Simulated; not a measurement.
Rows from a G0W0 calculation on WS2 (2H monolayer) (G0W0 on PBE, plane waves, PAW; 9×9×1 mesh, 204 empty bands, screening to 50 eV), in eV. Spin-orbit coupling is left out.

| row | Σx | Σc | Vxc | Z |
| --- | --- | --- | --- | --- |
| A | -15.84 | -3.22 | -19.91 | 0.75 |
| B | -19.86 | 2.98 | -16.64 | 0.71 |
| C | -12.13 | -4.02 | -17.00 | 0.75 |
| D | -18.82 | 0.67 | -18.15 | 0.75 |

Question: Which rows are filled states and which are empty ones, and how can one tell?

Filled: B and D. Empty: A and C. The sign of Σc tells: for a filled state bare exchange, which holds its interaction with itself, lies below Vxc (Σx − Vxc is -0.7 eV or lower here) and screening gives part back as a positive Σc. For an empty state Σx lies above Vxc (+4.1 eV or more) and the Coulomb hole leaves Σc negative.

Run time: 27 s on 1 × NVIDIA H100 80GB HBM3 (shared by up to 6 runs) with 3 threads of AMD EPYC 7R13 (Zen 3), shared host (G0W0, PBE, WS2, 3 atoms, k-mesh 9×9×1, cutoff 420 eV, 204 empty bands, screening cutoff 50 eV, contour deformation).

[Runs of the session that timed out or met a known fault of the program may be left out.]

[Cells called generated may have been cut or substituted from an entry of the Crystallography Open Database or the Materials Project.]

[Hosts, paths, dates, database ids (printed as entryN), source tags and the programs' standing remarks are cut or masked in the printed files.]
